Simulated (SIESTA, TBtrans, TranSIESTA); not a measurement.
**Green-function transport: Al chain with one bond drawn out by 0.5 Å**

Wanted: T(E) and the current-voltage curve of Al chain with one bond drawn out by 0.5 Å. The current runs along the third cell vector; the first and last atoms are layers of the leads.

Program: SIESTA 5.4.2, TranSIESTA 5.4.2 and TBtrans 5.4.2. Level of theory: LDA, numerical atomic orbitals (DZP), PseudoDojo norm-conserving files converted to PSML; Green functions with half-infinite leads, in the first sound run; inputs show where later runs differ. Results are calculated unless marked as measured.

## 1. Set-up

The cell holds 12 atoms: 12 Al. Cell: a = 9.000 Å, b = 9.000 Å, c = 29.300 Å, α = 90.0°, β = 90.0°, γ = 90.0°. Regions: left electrode layer, 4 atoms (4 Al); scattering region, 4 atoms (4 Al); right electrode layer, 4 atoms (4 Al). Vacuum lies along a and b. The structure's axis is c.

As a file:

```
Al
1.0
     9.00000    0.00000    0.00000
     0.00000    9.00000    0.00000
     0.00000    0.00000   29.30000
Al
12
Cartesian
  4.5000 4.5000 1.2000
  4.5000 4.5000 3.6000
  4.5000 4.5000 6.0000
  4.5000 4.5000 8.4000
  4.5000 4.5000 10.8000
  4.5000 4.5000 13.2000
  4.5000 4.5000 16.1000
  4.5000 4.5000 18.5000
  4.5000 4.5000 20.9000
  4.5000 4.5000 23.3000
  4.5000 4.5000 25.7000
  4.5000 4.5000 28.1000
```

## 2. Bulk run of the lead

The half-infinite leads enter through self-energies, which come from the Hamiltonian of one bulk principal layer. This run also gives the lead's Fermi level, to which the junction is matched.

The input, ELEC.fdf:

```
SystemLabel ELEC
NumberOfAtoms 4
NumberOfSpecies 1
%block ChemicalSpeciesLabel
  1 13 Al
%endblock ChemicalSpeciesLabel
LatticeConstant 1.0 Ang
%block LatticeVectors
  9.000000 0.000000 0.000000
  0.000000 9.000000 0.000000
  0.000000 0.000000 9.600000
%endblock LatticeVectors
AtomicCoordinatesFormat Ang
%block AtomicCoordinatesAndAtomicSpecies
  4.500000 4.500000 1.200000 1
  4.500000 4.500000 3.600000 1
  4.500000 4.500000 6.000000 1
  4.500000 4.500000 8.400000 1
%endblock AtomicCoordinatesAndAtomicSpecies
XC.Functional LDA
XC.Authors PW92
PAO.BasisSize DZP
PAO.EnergyShift 0.01 Ry
PAO.SplitNorm 0.15
Mesh.Cutoff 250 Ry
ElectronicTemperature 300 K
Spin non-polarized
MaxSCFIterations 200
SCF.MustConverge true
SCF.DM.Tolerance 0.0001
SCF.H.Tolerance 0.001 eV
SCF.Mixer.Method Pulay
SCF.Mixer.Weight 0.1
SCF.Mixer.History 10
WriteMullikenPop 1
%block kgrid.MonkhorstPack
  1 0 0 0.0
  0 1 0 0.0
  0 0 32 0.0
%endblock kgrid.MonkhorstPack
Diag.ParallelOverK true
TS.HS.Save true
TS.DE.Save true
```

Started as:

```bash
OMP_NUM_THREADS=1 mpirun -n 2 siesta ELEC.fdf > main.lead.out
```

What it wrote:

```text
[set-up: chosen lines alone; mixer, timer, moment and ruler lines and repeats of a warning are left out throughout]
                           *  WELCOME TO SIESTA  *
reinit: Reading from file ELEC.fdf
reinit: System Label: ELEC
%block PAO.Basis                 # Define Basis set
# WARNING: This information might be incomplete!
Al                    2                    # Species label, number of l-shells
 n=3   0   2                         # n, l, Nzeta
   6.130      4.449
   1.000      1.000
 n=3   1   2 P   1                   # n, l, Nzeta, Polarization, NzetaPol
   7.953      5.877
   1.000      1.000
%endblock PAO.Basis
siesta: System type = chain
initatomlists: Number of atoms, orbitals, and projectors:      4    52    72
redata: Spin configuration                          = none
redata: Mesh Cutoff                                 =   250.0000 Ry
redata: Max. number of SCF Iter                     =      200
Total number of electrons:    12.000000
siesta: k-grid: Number of k-points = 17
Attempting to read DM from file... Failed...
InitMesh: MESH = 90 x 90 x 96 = 777600
InitMesh: Mesh cutoff (required, used) =   250.000   276.377 Ry
[...]
iscf     Eharris(eV)        E_KS(eV)     FreeEng(eV)     dDmax    Ef(eV) dHmax(eV)
   scf:    1     -247.430756     -247.568925     -247.580731  1.615590 -4.057008  0.469403
   scf:    2     -247.584658     -247.576867     -247.588668  0.003038 -4.044946  0.397197
   scf:    3     -247.618610     -247.599872     -247.611649  0.015789 -3.986651  0.035659
   scf:    4     -247.601614     -247.600798     -247.612572  0.002006 -4.028728  0.014755
   scf:    5     -247.600791     -247.600801     -247.612573  0.001248 -4.017988  0.012392
   scf:    6     -247.600817     -247.600810     -247.612583  0.000647 -4.022481  0.000006
mix: Pulay -- inversion failed, > SVD [rank/size] 3 / 5
   scf:    7     -247.600810     -247.600810     -247.612583  0.000001 -4.022484  0.000001
SCF Convergence by DM+H criterion
max |DM_out - DM_in|         :     0.0000005725
max |H_out - H_in|      (eV) :     0.0000005336
SCF cycle converged after 7 iterations
[...]
siesta: E_KS(eV) =             -247.6008
[...]
Max    0.000000    constrained
[...]
siesta: Final energy (eV):
siesta:  Band Struct. =     -84.514126
siesta:       Kinetic =      80.569819
siesta:       Hartree =     147.145858
siesta:         Edftu =       0.000000
siesta:       Eso     =       0.000000
siesta:    Ext. field =       0.000000
siesta:         Exch. =     -91.437646
siesta:         Corr. =     -17.741678
siesta:     Bulk bias =       0.000000
siesta:   Exch.-corr. =    -109.179324
siesta:  Ion-electron =    -356.360973
siesta:       Ion-ion =      -9.776191
siesta:       Ekinion =       0.000000
siesta: D3 dispersion =       0.000000
siesta:         Total =    -247.600810
siesta:         Fermi =      -4.022484
[...]
WARNING: BASIS_ENTHALPY and BASIS_HARRIS_ENTHALPY files are deprecated. They will be removed in future releases.
[...]
Mulliken Atomic Populations:
Atom #   charge [q] valence [e]  Species
     1    -0.000000    3.000000  Al
     2     0.000000    3.000000  Al
     3    -0.000000    3.000000  Al
     4     0.000000    3.000000  Al
--------------------
 Total    -0.000000
[...]
Job completed
Job completed
```

Run time: 3.7 s. Hardware: 2 MPI ranks of Arm Neoverse V2, shared host; peak memory 0.44 GiB.

Numbers from this step:

```
free energy                                    : -247.6126 eV
Fermi energy                                   : -4.022 eV
orbitals                                       : 52
largest coupling past the next principal layer : 0 eV
```

SIESTA lists orbital radii in bohr. The longest on the lead's atoms, 7.95 bohr, is 4.21 Å, so two such orbitals overlap up to 8.42 Å; the nearest atoms of layers two apart are 12.00 Å apart. The projectors of the pseudopotentials let the Hamiltonian reach a little farther than the overlap.

A principal layer may touch only the next one. The stored Hamiltonian has no element past the next layer.

## 3. The junction at zero bias

This step: LDA, numerical atomic orbitals (DZP), PseudoDojo norm-conserving files converted to PSML; open system by non-equilibrium Green functions (TranSIESTA 5.4.2).

The scattering region is made self-consistent with the leads attached; the density comes from a contour in the complex plane, and the charge is free to flow in or out.

The input, DEV.fdf:

```
SystemLabel DEV
NumberOfAtoms 12
NumberOfSpecies 1
%block ChemicalSpeciesLabel
  1 13 Al
%endblock ChemicalSpeciesLabel
LatticeConstant 1.0 Ang
%block LatticeVectors
  9.000000 0.000000 0.000000
  0.000000 9.000000 0.000000
  0.000000 0.000000 29.300000
%endblock LatticeVectors
AtomicCoordinatesFormat Ang
%block AtomicCoordinatesAndAtomicSpecies
  4.500000 4.500000 1.200000 1
  4.500000 4.500000 3.600000 1
  4.500000 4.500000 6.000000 1
  4.500000 4.500000 8.400000 1
  4.500000 4.500000 10.800000 1
  4.500000 4.500000 13.200000 1
  4.500000 4.500000 16.100000 1
  4.500000 4.500000 18.500000 1
  4.500000 4.500000 20.900000 1
  4.500000 4.500000 23.300000 1
  4.500000 4.500000 25.700000 1
  4.500000 4.500000 28.100000 1
%endblock AtomicCoordinatesAndAtomicSpecies
XC.Functional LDA
XC.Authors PW92
PAO.BasisSize DZP
PAO.EnergyShift 0.01 Ry
PAO.SplitNorm 0.15
Mesh.Cutoff 250 Ry
ElectronicTemperature 300 K
Spin non-polarized
MaxSCFIterations 200
SCF.MustConverge true
SCF.DM.Tolerance 0.002
SCF.H.Tolerance 0.03 eV
TS.SCF.DM.Tolerance 0.0001
TS.SCF.H.Tolerance 2.205e-04 Ry
SCF.Mixer.Method Pulay
SCF.Mixer.Weight 0.1
SCF.Mixer.History 10
WriteMullikenPop 1
%block kgrid.MonkhorstPack
  1 0 0 0.0
  0 1 0 0.0
  0 0 6 0.0
%endblock kgrid.MonkhorstPack
%block TS.Elecs
  Left
  Right
%endblock TS.Elecs
%block TS.Elec.Left
  HS ELEC.TSHS
  DM-init bulk
  chemical-potential Left
  semi-inf-direction -A3
  electrode-position 1
  bulk true
  Eta 0.0001 eV
  Out-of-core true
  tbt.Out-of-core false
%endblock TS.Elec.Left
%block TS.Elec.Right
  HS ELEC.TSHS
  DM-init bulk
  chemical-potential Right
  semi-inf-direction +A3
  electrode-position end -1
  bulk true
  Eta 0.0001 eV
  Out-of-core true
  tbt.Out-of-core false
%endblock TS.Elec.Right
%block TS.ChemPots
  Left
  Right
%endblock TS.ChemPots
%block TS.ChemPot.Left
  mu V/2
  contour.eq
    begin
      C-Left
      T-Left
    end
%endblock TS.ChemPot.Left
%block TS.Contour.C-Left
  part circle
  from -30.0 eV + V/2 to -10 kT + V/2
  points 25
  method g-legendre
%endblock TS.Contour.C-Left
%block TS.Contour.T-Left
  part tail
  from prev to inf
  points 10
  method g-fermi
%endblock TS.Contour.T-Left
%block TS.ChemPot.Right
  mu -V/2
  contour.eq
    begin
      C-Right
      T-Right
    end
%endblock TS.ChemPot.Right
%block TS.Contour.C-Right
  part circle
  from -30.0 eV - V/2 to -10 kT - V/2
  points 25
  method g-legendre
%endblock TS.Contour.C-Right
%block TS.Contour.T-Right
  part tail
  from prev to inf
  points 10
  method g-fermi
%endblock TS.Contour.T-Right
TS.Elecs.Neglect.Principal true
TS.Contours.Eq.Pole 2.5 eV
%block TS.Contours.nEq
  neq
%endblock TS.Contours.nEq
%block TS.Contour.nEq.neq
  part line
  from -|V|/2 - 5 kT to |V|/2 + 5 kT
  delta 0.02 eV
  method mid-rule
%endblock TS.Contour.nEq.neq
SaveElectrostaticPotential true
DM.UseSaveDM true
SolutionMethod transiesta
TS.Voltage 0 eV
TS.SCF.dQ.Converge false
TS.Contours.nEq.Eta 0.005 eV
```

Started as:

```bash
OMP_NUM_THREADS=1 mpirun -n 2 siesta DEV.fdf > main.scf0.out
```

What it wrote:

```text
[set-up: chosen lines alone; mixer, timer, moment and ruler lines and repeats of a warning are left out throughout]
                           *  WELCOME TO SIESTA  *
reinit: Reading from file DEV.fdf
reinit: System Label: DEV
# WARNING: This information might be incomplete!
siesta: System type = chain
initatomlists: Number of atoms, orbitals, and projectors:     12   156   216
redata: Spin configuration                          = none
redata: Mesh Cutoff                                 =   250.0000 Ry
redata: Max. number of SCF Iter                     =      200
Total number of electrons:    36.000000
siesta: k-grid: Number of k-points = 4
ts: Voltage                                         =    0.0000 Volts
ts: Electronic temperature                          =  300.000000 K
ts: Solution method                                 =    BTD
ts:           >> Electrodes <<
ts: >> Left
ts:   Semi-infinite direction for electrode         = negative wrt. E3
ts:   Chemical shift                                =    0.000000 eV
ts:   Electronic temperature                        =  300.000000 K
ts:   Bulk H, S in electrode region                 =    T
ts: >> Right
ts:   Semi-infinite direction for electrode         = positive wrt. E3
ts:   Chemical shift                                =    0.000000 eV
ts:   Electronic temperature                        =  300.000000 K
ts:   Bulk H, S in electrode region                 =    T
ts:            >> Residual contour <<
ts:    Number of poles                              =   16
ts:          >> Equilibrium contour <<
 Left principal cell is perfect!
 Right principal cell is perfect!
Attempting to read DM, EDM from TSDE file... Failed...
Attempting to read DM from file... Failed...
transiesta: Initialization run using siesta
InitMesh: MESH = 90 x 90 x 288 = 2332800
InitMesh: Mesh cutoff (required, used) =   250.000   267.025 Ry
[...]
iscf     Eharris(eV)        E_KS(eV)     FreeEng(eV)     dDmax    Ef(eV) dHmax(eV)
   scf:    1     -731.154000     -738.555156     -738.570589  1.624561 -3.990203  9.464323
   scf:    2     -683.522601     -726.344977     -726.383875  0.234061 -4.262513 20.576241
   scf:    3     -743.854931     -742.070668     -742.106569  0.112362 -4.071218  1.029608
   scf:    4     -742.163616     -742.157294     -742.193196  0.009941 -4.066416  0.413972
   scf:    5     -742.179499     -742.175541     -742.210921  0.005628 -4.065977  0.538261
   scf:    6     -742.220670     -742.205185     -742.240592  0.004736 -4.060306  0.120169
   scf:    7     -742.217796     -742.216474     -742.250981  0.006438 -4.081877  0.181633
   scf:    8     -742.167609     -742.196123     -742.229546  0.004522 -4.082353  0.499912
   scf:    9     -742.129407     -742.202360     -742.238577  0.013353 -4.110428  0.545895
   scf:   10     -742.124653     -742.178365     -742.212925  0.015011 -4.108824  1.127617
   scf:   11     -742.226100     -742.221177     -742.256375  0.012105 -4.118993  0.046016
   scf:   12     -742.221094     -742.221142     -742.256376  0.000176 -4.119232  0.046441
   scf:   13     -742.221234     -742.221193     -742.256411  0.000086 -4.119209  0.032840
   scf:   14     -742.221214     -742.221222     -742.256462  0.000269 -4.119589  0.002851
SCF Convergence by DM+H criterion
max |DM_out - DM_in|         :     0.0002690038
max |H_out - H_in|      (eV) :     0.0028505174
SCF cycle converged after 14 iterations
[...]
*  WELCOME TO TRANSIESTA  *
[...]
transiesta: Initializing bulk DM in electrodes.
[...]
transiesta: Charge distribution, target =     36.00000
Total charge                  [Q]  :     35.99817
Device                        [D]  :     10.68538
Left                          [E1] :    10.71490
Left                 / device [C1] :     1.29894
Right                         [E2] :    10.71490
Right                / device [C2] :     1.29895
Other                         [O]  :      1.28510
Excess charge                [dQ]  : -1.83491E-03
ts-q:         D        E1        C1        E2        C2         dQ
ts-q:    10.621    10.715     1.300    10.715     1.300 -0.637E-01
[...]
iscf     Eharris(eV)        E_KS(eV)     FreeEng(eV)     dDmax    Ef(eV) dHmax(eV)
ts-scf:    1     -997.452495     -998.195577     -998.195577  0.028166 -4.119589  0.362725
ts-q:    10.786    10.715     1.329    10.715     1.329  0.160E+00
ts-scf:    2    -1000.999899     -999.651103     -999.651103  0.027895 -4.119589  0.854729
ts-q:    10.631    10.715     1.317    10.715     1.317 -0.198E-01
ts-scf:    3     -997.735735     -998.729485     -998.729485  0.011730 -4.119589  0.219130
ts-q:    10.661    10.715     1.316    10.715     1.316  0.823E-02
ts-scf:    4     -998.953444     -998.840905     -998.840905  0.003093 -4.119589  0.070790
ts-q:    10.660    10.715     1.315    10.715     1.317  0.711E-02
ts-scf:    5     -998.867213     -998.854266     -998.854266  0.002171 -4.119589  0.079174
ts-q:    10.661    10.715     1.316    10.715     1.315  0.643E-02
ts-scf:    6     -998.885976     -998.870297     -998.870297  0.002232 -4.119589  0.047149
ts-q:    10.664    10.715     1.314    10.715     1.314  0.707E-02
ts-scf:    7     -998.860635     -998.865452     -998.865452  0.002303 -4.119589  0.033722
ts-q:    10.641    10.715     1.310    10.715     1.310 -0.240E-01
ts-scf:    8     -998.422682     -998.647244     -998.647244  0.004692 -4.119589  0.114163
ts-q:    10.665    10.715     1.315    10.715     1.315  0.936E-02
ts-scf:    9     -999.123030     -998.884057     -998.884057  0.005166 -4.119589  0.040406
ts-q:    10.662    10.715     1.314    10.715     1.314  0.531E-02
ts-scf:   10     -998.826831     -998.855683     -998.855683  0.000623 -4.119589  0.021586
ts-q:    10.658    10.715     1.314    10.715     1.314 -0.128E-03
ts-scf:   11     -998.777106     -998.816746     -998.816746  0.000888 -4.119589  0.003756
ts-q:    10.658    10.715     1.314    10.715     1.314  0.399E-03
ts-scf:   12     -998.825662     -998.821172     -998.821172  0.000114 -4.119589  0.002127
ts-q:    10.658    10.715     1.314    10.715     1.314  0.682E-03
ts-scf:   13     -998.824287     -998.822713     -998.822713  0.000029 -4.119589  0.000072
SCF Convergence by DM+H criterion
max |DM_out - DM_in|         :     0.0000291771
max |H_out - H_in|      (eV) :     0.0000722326
     Q(TS) - Q(dev)          :     0.0006817704
SCF cycle converged after 13 iterations
[...]
siesta: E_KS(eV) =             -742.2425
[...]
Max    1.794746    constrained
[...]
Max    1.794746    constrained
[...]
transiesta: Charge distribution, target =     36.00000
Total charge                  [Q]  :     36.00068
Device                        [D]  :     10.65823
Left                          [E1] :    10.71490
Left                 / device [C1] :     1.31377
Right                         [E2] :    10.71490
Right                / device [C2] :     1.31378
Other                         [O]  :      1.28510
Excess charge                [dQ]  :  6.81770E-04
[...]
siesta: Final energy (eV):
siesta:  Band Struct. =    -256.546138
siesta:       Kinetic =     239.517678
siesta:       Hartree =     430.004849
siesta:         Edftu =       0.000000
siesta:       Eso     =       0.000000
siesta:    Ext. field =       0.000000
siesta:         Exch. =    -272.881334
siesta:         Corr. =     -53.087797
siesta:     Bulk bias =       0.000000
siesta:   Exch.-corr. =    -325.969130
siesta:  Ion-electron =   -1048.954352
siesta:       Ion-ion =     -36.841506
siesta:       Ekinion =       0.000000
siesta: D3 dispersion =       0.000000
siesta:         Total =    -742.242461
ts:         E-dN  =       0.000000
ts:     Band Stru =     -97.223341
ts:       Kinetic =      83.882631
ts:      Ion-elec =   -1149.899556
ts:         Total =    -998.822713
siesta:         Fermi =      -4.119589
siesta: Atomic forces (eV/Ang):
siesta:      1    0.000000   -0.000000   -0.000113
siesta:      2   -0.000000   -0.000000   -0.000873
siesta:      3   -0.000000   -0.000000    0.036753
siesta:      4   -0.000000    0.000000    0.028210
siesta:      5    0.000000    0.000000   -0.176858
siesta:      6    0.000000    0.000000    1.794741
siesta:      7   -0.000000   -0.000000   -1.794746
siesta:      8   -0.000000    0.000000    0.176856
siesta:      9    0.000000    0.000000   -0.028210
siesta:     10    0.000000   -0.000000   -0.036750
siesta:     11   -0.000000   -0.000000    0.000875
siesta:     12   -0.000000   -0.000000    0.000115
siesta: ----------------------------------------
siesta:    Tot   -0.000000   -0.000000   -0.000000
[...]
WARNING: BASIS_ENTHALPY and BASIS_HARRIS_ENTHALPY files are deprecated. They will be removed in future releases.
[...]
Mulliken Atomic Populations:
Atom #   charge [q] valence [e]  Species
     1    -0.000000    3.000000  Al
     2     0.000000    3.000000  Al
     3    -0.000708    3.000708  Al
     4    -0.013630    3.013630  Al
     5     0.005271    2.994729  Al
     6     0.008726    2.991274  Al
     7     0.008725    2.991275  Al
     8     0.005271    2.994729  Al
     9    -0.013630    3.013630  Al
    10    -0.000708    3.000708  Al
    11     0.000000    3.000000  Al
    12     0.000000    3.000000  Al
--------------------
 Total    -0.000682
[...]
dhscf: Vacuum level (max, mean) =   -0.087800   -0.124635 eV
[...]
Job completed
Job completed
```

Run time: 24 s. Hardware: 2 MPI ranks; peak memory 0.75 GiB.

This step gave:

```yaml
orbitals: 156
excess_charge_of_the_open_region: 6.82e-4 e
```

The open region is not held to a fixed charge; it ends 6.8e-4 electron over neutrality, which is small. The largest force on an atom between the electrode layers and over 3 Å from them is 1.8 eV/Å, so this geometry lies well off its minimum at this level.

(Part 1 of 4 ends here.)

[Logs are printed without paths, hosts, clocks, repeated set-up lines and the standing remarks that a program may print on its own settings, such as how far it seeks lower states.]

[Hosts, paths, dates, database ids (printed as entryN), source tags and the programs' standing remarks are cut or masked in the printed files.]

[The hand estimate by Mott's formula is printed only where it lies within 25 % of the full integral.]
